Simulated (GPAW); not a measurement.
# Sn chain with one C atom in line: current against bias, fitted and tested on a withheld row

System: Sn chain with one C atom in line, 12 Sn and 1 C in the cell. Cell as run: a = 9.000, b = 9.000, c = 34.174 Å, angles 90.0, 90.0, 90.0°, 13 atoms. From the study “A Sn chain with one C atom in line: relaxation, then transmission at several levels”.

Method: GPAW LCAO, PAW setups; relaxation of the junction within the symmetry of its start, lead ends held; GPAW LCAO, PAW setups; Landauer transmission from Green's functions with principal layers (ASE), zero bias (GPAW 26.7.0). Settings shared by all rows: DZP basis, PBE, grid spacing 0.2 Å, smearing width 0.1 eV, energies (-2, 2, 0.025) eV, broadening 0.0001 eV, 1×1×3 SCF mesh, 14 k-points along the leads, period 8.25 Å, temperature 300 K. The leads kept an estimated spacing and the cell its length, so the junction may be under some tension or compression. The geometry comes from the orbital basis, which tends to overbind, and kept the symmetry of the start, so a structure of lower symmetry may lie lower. Spin-orbit coupling is left out, which matters for the heavy atoms here. The currents use the zero-bias T(E) throughout, which holds only while the bias is small against the distance to the nearest feature.

Current through one cell, from the zero-bias transmission. not self-consistent under bias; the bias window is split evenly.

Results; the value marked ? is withheld:

```csv
bias (V),current (μA)
0.1,16.8
0.2,33.5
0.5,82.4
1,?
1.5,222.0
2,276.9
```

What current should the row at bias = 1 V hold? Fit a suitable law to the other rows.

**Law.** With a transmission fixed at zero bias and a window split evenly, the current is odd in the bias: the first term is the conductance and the next ones follow the change of the transmission across the window. In symbols, I = c1 V + c3 V³ + c5 V⁵, with current in μA.

**Fit.** Least squares on 5 rows gives c1 = 167.477, c3 = -10.459 and c5 = 0.80053.

```csv
bias (V),computed,fit,computed − fit
0.1,16.8,16.74,0.06
0.2,33.5,33.41,0.09
0.5,82.4,82.46,-0.06
1.5,222.0,222.00,0.00
2,276.9,276.90,0.00
```

In this fit the linear term is a conductance of 2.16 G₀ (G₀ = 77.48 μS).

**Prediction.** At bias = 1 V the law predicts 157.82 μA. The computed value is 157.3 μA, 0.52 below the prediction (0.3 % of it). The row lies between fitted rows, so this is an interpolation. The miss is 9.5 times the rms residual of the fit, 0.05.

The run (GPAW, transmission, PBE, LCAO, Sn12C, 13 atoms, k-mesh 1×1×3, basis dzp, transverse mesh 1×1) took 57 s on 1 thread of Arm Neoverse V1, shared host.

[Logs are printed without paths, hosts, clocks, repeated set-up lines and the standing remarks that a program may print on its own settings, such as how far it seeks lower states.]

[Hosts, paths, dates, database ids (printed as entryN), source tags and the programs' standing remarks are cut or masked in the printed files.]
